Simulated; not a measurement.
# GaS/GaS (GaSe type bilayer): converging the G0W0 gap

How do accuracy and time trade against each other in G0W0 on GaS/GaS (GaSe type bilayer)?

Calculated with an electronic-structure code; G0W0 on PBE, plane waves, PAW; PAW set soft_1.

## Step 1: Set-up

The cell holds 8 atoms: 4 Ga and 4 S. Its edges and angles: a = 3.593 Å, b = 3.593 Å, c = 47.900 Å, α = 90.0°, β = 90.0°, γ = 120.0°. Regions: layer 1 (GaS), 4 atoms (2 Ga and 2 S); layer 2 (GaS), 4 atoms (2 Ga and 2 S). Vacuum lies along c.

The structure was relaxed with PBE-D3(BJ). The runs that relaxed it are not among those shown. The Coulomb interaction is cut off across the vacuum.

## Step 2: 199 empty bands, screening to 30 eV

Now the one-shot GW correction: screening in the RPA, then the self-energy of the levels asked for. This step takes PAW set soft_1 files.

File input.yaml:

```yaml
crystal:
  lattice:
    - [3.5934401133, 0.0, 0.0]
    - [-1.7967200567, 3.1120104251, 0.0]
    - [0.0, 0.0, 47.9]
  atoms:
    - { symbol: Ga, position: [0.3333333333, 0.6666666667, 0.4452408482] }
    - { symbol: Ga, position: [0.3333333333, 0.6666666667, 0.3941073508] }
    - { symbol: S, position: [0.6666666667, 0.3333333333, 0.4679390523] }
    - { symbol: S, position: [0.6666666667, 0.3333333333, 0.3713227471] }
    - { symbol: Ga, position: [0.0, 0.0, 0.6058921626] }
    - { symbol: Ga, position: [0.0, 0.0, 0.5547562078] }
    - { symbol: S, position: [0.3333333333, 0.6666666667, 0.6286772529] }
    - { symbol: S, position: [0.3333333333, 0.6666666667, 0.5320696452] }
  periodic: [true, true, false]
kpoints:
  mp_grid: { grid: [6, 6, 1] }
hamiltonian:
  xc: pbe
  pseudopotentials: { kind: paw, paw: { folder: soft_1 } }
scf:
  occupations: { method: fixed }
gw:
  n_empty_bands: 199
  ecut_chi: 30
  qp_bands: [v2, c2]
  qp_kpoints: band_edges
  screening: { model: contour_deformation }
```

The run is started by

```console
$ dft run input.yaml --threads 4 --pin off --max-ram 17510MiB --backend cpu --events-out ev --progress --plain --runs-dir out
```

Numbers of over 12 decimals in the logs are rounded to 6 here.

What it wrote:

```text
Engine: dft, aarch64-unknown-linux-gnu
Pseudopotentials: kind: paw
Pseudopotential: Ga, paw, valence charge 13, recommended cutoff 420 eV (normal), soft_1/Ga.paw
Pseudopotential: S, paw, valence charge 6, recommended cutoff 420 eV (normal), soft_1/S.paw
Functional definition: PBE
  parameter kappa = 0.804
  parameter beta = 0.066725
  exchange = pbe_x(kappa = kappa, mu = beta*pi^2/3)
  correlation = pbe_c(beta = beta)
Crystal: 8 atoms, lattice volume = 535.657 Å³
Basis set: ecut = 420 eV, 10277 PW (Γ)
Bands: 46, of which v1, the nominal top of the filled ones, is band 38 counted from 1 (37 counted from 0)
Symmetry: 6 space group operations
Space group: P3m1 (ITA 156), of the structure as read, at distance tolerance 8.1e-5 Å
k-points: 7 of 36 (time reversal used)
Non-local potential: Ga, projectors of the file, l = 0: 2, l = 1: 2, l = 2: 3, l = 3: 1
Non-local potential: S, projectors of the file, l = 0: 2, l = 1: 2, l = 2: 1
PAW form: soft (Blöchl's): semilocal exchange-correlation on the pseudo side does not see the compensation charge
PAW one-centre angular grid: Ga, 590 points (default); XC on 64 Gauss nodes
PAW one-centre angular grid: S, 110 points (default); XC on 64 Gauss nodes
Initial density: superposition of atomic densities (neutral atoms: chi_scale 0, normalization atom)
Initial wavefunctions: pseudopotential atomic-orbital guess
Functional: x = pbe(κ = 0.804, μ = 0.219515), c = pbe(β = 0.066725)
SCF iter   1: F=—  HF=-18746.394880 eV  |F-HF|=—  |Δ(HF+E_count)|=         —  Δρ=2.49e-2  dr2=3.77e0  ethr=3.10e-3  ⟨swp⟩=6.7  Hψ=1456  notcnv=0  defer=39
preconditioner: auto → Resta (q_TF=auto, 1.970 Å⁻¹)  ε∞=2.0  [insulator: Δε(μ)=2.344 eV  Ē_g=13.832 eV  n_scr=30 (ndim 8)  ℏωp=14.0 eV  f_vac=0.666  ε∞_Penn≈2.0  vacuum switching on, ρ_ref=1.4e-2 e/Å³]
SCF iter   2: F=—  HF=-18745.588821 eV  |F-HF|=—  |Δ(HF+E_count)|=   8.06e-1  Δρ=1.31e-2  dr2=7.39e-1  ethr=3.10e-3  ⟨swp⟩=4.6  Hψ=795  notcnv=0  defer=42
SCF iter   3: F=—  HF=-18745.538296 eV  |F-HF|=—  |Δ(HF+E_count)|=   5.05e-2  Δρ=5.76e-3  dr2=1.69e-1  ethr=9.73e-4  ⟨swp⟩=4.4  Hψ=621  notcnv=0  defer=41
SCF iter   4: F=—  HF=-18745.527597 eV  |F-HF|=—  |Δ(HF+E_count)|=   1.07e-2  Δρ=1.55e-3  dr2=8.99e-3  ethr=2.22e-4  ⟨swp⟩=3.9  Hψ=767  notcnv=0  defer=42
SCF iter   5: F=—  HF=-18745.528464 eV  |F-HF|=—  |Δ(HF+E_count)|=   8.67e-4  Δρ=3.23e-4  dr2=1.19e-3  ethr=1.18e-5  ⟨swp⟩=3.1  Hψ=714  notcnv=0  defer=42
SCF iter   6: F=—  HF=-18745.528303 eV  |F-HF|=—  |Δ(HF+E_count)|=   1.62e-4  Δρ=1.71e-4  dr2=5.23e-4  ethr=1.57e-6  ⟨swp⟩=3.0  Hψ=642  notcnv=0  defer=42
SCF iter   7: F=—  HF=-18745.528342 eV  |F-HF|=—  |Δ(HF+E_count)|=   3.93e-5  Δρ=8.57e-5  dr2=7.72e-5  ethr=6.88e-7  ⟨swp⟩=3.6  Hψ=601  notcnv=0  defer=42
SCF iter   8: F=—  HF=-18745.528356 eV  |F-HF|=—  |Δ(HF+E_count)|=   1.38e-5  Δρ=3.14e-5  dr2=9.09e-6  ethr=1.02e-7  ⟨swp⟩=2.0  Hψ=581  notcnv=0  defer=40
SCF iter   9: F=—  HF=-18745.528361 eV  |F-HF|=—  |Δ(HF+E_count)|=   5.73e-6  Δρ=1.00e-5  dr2=1.88e-6  ethr=1.20e-8  ⟨swp⟩=3.0  Hψ=641  notcnv=0  defer=40
SCF iter  10: F=—  HF=-18745.528362 eV  |F-HF|=—  |Δ(HF+E_count)|=   1.58e-7  Δρ=4.91e-6  dr2=1.12e-6  ethr=2.47e-9  ⟨swp⟩=2.4  Hψ=586  notcnv=0  defer=40
SCF iter  11: F=-18745.528361 eV  HF=-18745.528361 eV  |F-HF|=2.44e-8  |Δ(HF+E_count)|=   1.27e-7  Δρ=1.68e-6  dr2=3.82e-8  ethr=1.32e-10  ⟨swp⟩=18.9  Hψ=1950  notcnv=0
SCF 1 converged in 11 iterations: F = -18745.528361 eV  dr2 = 3.82e-8
  greatest PAW one-centre occupation: 0.995 electrons in one spin orbital (limit 2), on the Ga atom at site 1 (counted from 0), in its partial waves of l = 2
NSCF: frozen V_eff on 7 k-points
G₀W₀ screening: q 1/7
[... further progress lines ...]
SCF converged after 11 iterations
Free energy (F): -18745.528361 eV
Harris-Foulkes:  -18745.528361 eV  (|F-HF|=2.44e-8)
Internal energy: -18745.528361 eV  (E = F + TS)
E sigma→0 (E₀):  -18745.528361 eV
Fermi energy:    -5.958804 eV
--- Per-component energies (eV) ---
  E_band       = -1219.094483
  E_kinetic    = 867.845040
  E_local      = -340301.955438  (includes V_loc(G=0)·N_el)
  E_nonlocal   = -233.490782
  E_hartree    = 170334.156088
  E_xc         = -607.605186
  E_vxc        = -552.844077  (∫ρ·V_xc dr)
  E_paw        = -10400.398575  (= ΣΔE_a)
  E_vpaw       = -1666.962680  (= ΣTr[D̂ρ^β])
  E_aug_tail   = -0.000846  (compensation charges beyond the density's cutoff)
  E_ewald      = 161595.921338
  E_smearing   = -0.000000  (= −TS)
  E_closure    = -0.000000  (closes the sum)
  Σ components = -18745.528361   (vs F -18745.528361, Δ=0.00e0)
--- Band table (eV; the first three rows and the last of 7) ---
  k-point 0: bands = [... 34 lower, -6.9854, -6.9854, -6.6818, -5.9588, -3.7870, -3.4098, -2.6596, -2.5853, ... 4 higher]
  k-point 1: bands = [... 34 lower, -7.3772, -7.3245, -6.4452, -5.9875, -2.7804, -2.6630, -2.3795, -2.3100, ... 4 higher]
  k-point 2: bands = [... 34 lower, -7.9634, -7.8926, -6.7739, -6.6393, -3.6158, -3.3995, -3.1040, -2.9720, ... 4 higher]
  k-point 6: bands = [... 34 lower, -7.9209, -7.8505, -7.6236, -7.5290, -3.5626, -3.5066, -2.3890, -2.3829, ... 4 higher]
  ° read free of the cell's end (the report's vacuum.weakly_bound_levels)
--- G₀W₀: contour deformation, 6 samples at zero and on the imaginary axis and 2 off it, 36 q-points, 199 empty bands' worth ---
  eigenvalues of the whole cell's RPA ε∞ on this k-mesh (on a slab, of 1 + 4πα/V) = 1.2581, 2.9372, 2.9372; static W/v taken at q = 0 is 0.473972
  gw.qp_kpoints: band_edges: 7 of 7 stored k-points solved, in 2 passes; an edge of the gap read off the rows below is read off those points alone
    ik  band        ε_KS         Σx   Σc(E_QP)       V_xc       Z   E_QP_lin       E_QP  E_QP is
     0    37     -6.6818   -16.3413     2.0370   -13.9172  0.7654    -7.0716    -7.0690  root
     0    38     -5.9588   -16.8389     1.8639   -14.7832  0.7731    -6.1511    -6.1506  root
     0    39     -3.7870   -10.2695    -3.1405   -14.5068  0.7953    -2.6734    -2.6904  root
     0    40     -3.4098   -10.4663    -3.1830   -14.8450  0.7900    -2.1917    -2.2141  root
     1    37     -6.4452   -16.5698     2.0422   -14.2121  0.7686    -6.7622    -6.7607  root
     1    38     -5.9875   -17.1330     1.9818   -14.9581  0.7722    -6.1811    -6.1806  root
     1    39     -2.7804   -10.5680    -3.3021   -15.1500  0.7836    -1.4711    -1.5004  root
     1    40     -2.6630   -10.3523    -3.3369   -14.9878  0.7824    -1.3326    -1.3643  root
     2    37     -6.7739   -16.6579     2.0955   -14.2751  0.7667    -7.0626    -7.0612  root
     2    38     -6.6393   -16.7375     2.0545   -14.4284  0.7686    -6.8949    -6.8939  root
     2    39     -3.6158    -7.6429    -3.2020   -11.5682  0.7949    -2.8850    -2.8926  root
     2    40     -3.3995    -8.0087    -3.2035   -12.0165  0.7911    -2.5852    -2.5952  root
     3    37     -7.5018   -16.0920     2.1750   -13.5445  0.7610    -7.8771    -7.8743  root
     3    38     -7.3851   -16.1065     2.1302   -13.6259  0.7634    -7.7377    -7.7354  root
     3    39     -3.8572    -8.2909    -3.0801   -12.0625  0.7937    -3.1591    -3.1657  root
     3    40     -3.7629    -8.6175    -3.0663   -12.4996  0.7927    -2.9377    -2.9471  root
     4    37     -6.4868   -16.8218     2.0665   -14.4902  0.7691    -6.7531    -6.7520  root
     4    38     -6.3429   -17.0922     2.0741   -14.7960  0.7697    -6.5656    -6.5649  root
     4    39     -2.5570    -8.1643    -3.3340   -12.3644  0.7839    -1.6768    -1.6909  root
     4    40     -2.4879    -8.3012    -3.3524   -12.5432  0.7819    -1.5829    -1.5984  root
     5    37     -7.2508   -16.3267     2.1555   -13.8388  0.7638    -7.5852    -7.5832  root
     5    38     -7.1151   -16.4853     2.1288   -14.0552  0.7661    -7.4180    -7.4164  root
     5    39     -3.2069    -8.2152    -3.1314   -12.0443  0.7870    -2.5015    -2.5091  root
     5    40     -3.1694    -8.3243    -3.1195   -12.1392  0.7862    -2.4663    -2.4740  root
     6    37     -7.6236   -15.8717     2.0991   -13.4309  0.7673    -7.9675    -7.9654  root
     6    38     -7.5290   -16.4495     2.2410   -13.8949  0.7641    -7.8444    -7.8426  root
     6    39     -3.5626    -7.3657    -3.1025   -11.0550  0.7909    -2.9707    -2.9757  root
     6    40     -3.5066    -7.4343    -3.1079   -11.1302  0.7902    -2.9135    -2.9186  root
```

It took 4.3 min on 4 threads of Arm Neoverse N1, shared host; peak memory 2.8 GiB; 17 min of CPU time.

Numbers from this step:

- bands summed: 237
- plane waves in the screening matrix: 217
- q-points in the mesh: 36
- G0W0 gap on the mesh: 2.985 eV
- k of the valence top: 0, 0, 0
- k of the conduction bottom: 0, -0.5, 0
- starting gap on the mesh: 2.102 eV
- Z at the valence top: 0.7731
- Z at the conduction bottom: 0.7937
- least direct G0W0 gap on the computed points: 3.460 eV

The gap on the mesh goes from 2.10 eV to 2.98 eV, a correction of +0.88 eV. Between the two edge states, bare exchange in place of the xc potential would open the gap by 5.83 eV, and correlation takes back 4.94 eV.

## Step 3: 496 empty bands, screening to 55 eV

Another rung: the empty bands reach about as high as the screening cutoff, so the two stay in balance.

input.yaml: that of step 2 with these lines changed.

```diff
@@ -22,5 +22,6 @@
   occupations: { method: fixed }
+  convergence: { dr2_threshold: 1.0e-10 }
 gw:
-  n_empty_bands: 199
-  ecut_chi: 30
+  n_empty_bands: 496
+  ecut_chi: 55.0
   qp_bands: [v2, c2]
```

What it wrote:

```text
[...]
Crystal: 8 atoms, lattice volume = 535.657 Å³
Basis set: ecut = 420 eV, 10277 PW (Γ)
Bands: 46, of which v1, the nominal top of the filled ones, is band 38 counted from 1 (37 counted from 0)
[... 1 set-up line as in the run before ...]
[...]
k-points: 7 of 36 (time reversal used)
[...]
SCF iter   1: F=—  HF=-18746.394880 eV  |F-HF|=—  |Δ(HF+E_count)|=         —  Δρ=2.49e-2  dr2=3.77e0  ethr=3.10e-3  ⟨swp⟩=6.7  Hψ=1456  notcnv=0  defer=39
[...]
SCF iter  15: F=-18745.528361 eV  HF=-18745.528361 eV  |F-HF|=1.71e-10  |Δ(HF+E_count)|=  1.64e-10  Δρ=4.00e-8  dr2=1.57e-11  ethr=1.00e-12  ⟨swp⟩=3.9  Hψ=875  notcnv=0
SCF 1 converged in 15 iterations: F = -18745.528361 eV  dr2 = 1.57e-11
[...]
NSCF: frozen V_eff on 7 k-points
G₀W₀ screening: q 1/7
[... further progress lines ...]
SCF converged after 15 iterations
Free energy (F): -18745.528361 eV
[...]
Internal energy: -18745.528361 eV  (E = F + TS)
E sigma→0 (E₀):  -18745.528361 eV
Fermi energy:    -5.958820 eV
[...]
--- Band table (eV; the first three rows and the last of 7) ---
  k-point 0: bands = [... 34 lower, -6.9854, -6.9854, -6.6818, -5.9588, -3.7870, -3.4098, -2.6596, -2.5853, ... 4 higher]
  k-point 1: bands = [... 34 lower, -7.3772, -7.3245, -6.4452, -5.9875, -2.7804, -2.6630, -2.3796, -2.3100, ... 4 higher]
  k-point 2: bands = [... 34 lower, -7.9634, -7.8926, -6.7739, -6.6393, -3.6159, -3.3995, -3.1041, -2.9720, ... 4 higher]
  k-point 6: bands = [... 34 lower, -7.9209, -7.8506, -7.6236, -7.5291, -3.5627, -3.5065, -2.3891, -2.3828, ... 4 higher]
  ° read free of the cell's end (the report's vacuum.weakly_bound_levels)
[...]
valence top: of the k-points left out ik 5 came nearest to being solved in a further pass, in band 38 (counted from 1, as in the quasiparticle table): it holds the edge there only if its correction is more favourable than any solved in that band by at least 1.156 eV; those differ by 0.152 eV
    conduction bottom: of the k-points left out ik 5 came nearest to being solved in a further pass, in band 39 (counted from 1, as in the quasiparticle table): it holds the edge there only if its correction is more favourable than any solved in that band by at least 0.565 eV; those differ by 0.564 eV
[...]
0    37     -6.6818   -16.3413     1.8096   -13.9172  0.7592    -7.3031    -7.2963  root
     0    38     -5.9588   -16.8389     1.5965   -14.7832  0.7656    -6.4210    -6.4181  root
     0    39     -3.7870   -10.2695    -3.3800   -14.5068  0.7881    -2.9202    -2.9298  root
     0    40     -3.4098   -10.4663    -3.4511   -14.8449  0.7825    -2.4699    -2.4823  root
     1    37     -6.4452   -16.5698     1.7809   -14.2121  0.7622    -7.0274    -7.0220  root
     1    38     -5.9875   -17.1330     1.6961   -14.9581  0.7647    -6.4696    -6.4663  root
     1    39     -2.7804   -10.5680    -3.5988   -15.1500  0.7763    -1.7813    -1.7972  root
     1    40     -2.6630   -10.3522    -3.6392   -14.9878  0.7753    -1.6495    -1.6667  root
[...]
6    37     -7.6236   -15.8717     1.8044   -13.4309  0.7625    -8.2675    -8.2600  root
     6    38     -7.5291   -16.4498     1.9527   -13.8951  0.7587    -8.1378    -8.1311  root
     6    39     -3.5627    -7.3657    -3.2705   -11.0550  0.7885    -3.1415    -3.1439  root
     6    40     -3.5065    -7.4342    -3.2758   -11.1301  0.7877    -3.0839    -3.0864  root
```

Wall time 19 min (4 threads); peak memory 6.9 GiB.

This step gave:

- bands summed: 534
- plane waves in the screening matrix: 489
- q-points in the mesh: 36
- G0W0 gap on the mesh: 3.065 eV
- k of the valence top: 0, 0, 0
- k of the conduction bottom: 0, -0.5, 0
- starting gap on the mesh: 2.102 eV
- Z at the valence top: 0.7656
- Z at the conduction bottom: 0.7900
- least direct G0W0 gap on the computed points: 3.488 eV

Against the run with 6×6×1 mesh, 199 empty bands, screening to 30 eV, PAW set soft_1 files, the gap moves by +0.08 eV.

## Step 4: The runs together

Times are wall times on 4 threads of Arm Neoverse N1, shared host, good to a factor of about two.

```tsv
mesh	files	frequency	bands summed	cutoff (eV)	start (eV)	G0W0 (eV)	time	host memory (GiB)
6×6×1	PAW set soft_1	contour deformation	237	30	2.102	2.985	4.3 min	2.8
6×6×1	PAW set soft_1	contour deformation	534	55	2.102	3.065	19 min	6.9
```

The parts of the quasiparticle energy at the two band edges (eV; QP = start + Σx + Σc − Vxc):

```tsv
run	edge	start	Σx	Σc	Vxc	Z	QP
237 bands	valence top	-5.96	-16.84	1.86	-14.78	0.77	-6.15
237 bands	conduction bottom	-3.86	-8.29	-3.08	-12.06	0.79	-3.17
534 bands	valence top	-5.96	-16.84	1.60	-14.78	0.77	-6.42
534 bands	conduction bottom	-3.86	-8.29	-3.27	-12.06	0.79	-3.35
```

## Step 5: Results

* 237 bands, 30 eV: 2.985 eV
* 534 bands, 55 eV: 3.065 eV
* estimated limit in bands and cutoff: 3.13 eV
* mesh and start: 6×6×1, PBE

What this shows: A line in one over the bands through the two rungs gives 3.13 eV, +0.06 eV from the top rung; with two points alone it is an unchecked estimate. The rungs stand 0.14 eV (237 bands) and 0.06 eV (534 bands) from it. From 237 to 534 bands the gap moves by +0.08 eV while the time grows 4.4-fold. Σc changes by −0.27 eV at the valence top and −0.19 eV at the conduction bottom, so the levels themselves move more than the gap between them. The mesh in the plane is coarse for a sheet; gap and any exciton binding can still move on denser ones. The many-body steps are scalar-relativistic: spin-orbit coupling is not in them.

[Paths, hosts, dates, memory and timing lines, banners, echoed tables and standing remarks are left out of the program output.]

[Logs are printed without paths, hosts, clocks, repeated set-up lines and the standing remarks that a program may print on its own settings, such as how far it seeks lower states.]

[Runs of the session that timed out or met a known fault of the program may be left out.]

[Cells called generated may have been cut or substituted from an entry of the Crystallography Open Database or the Materials Project.]

[Hosts, paths, dates, database ids (printed as entryN), source tags and the programs' standing remarks are cut or masked in the printed files.]
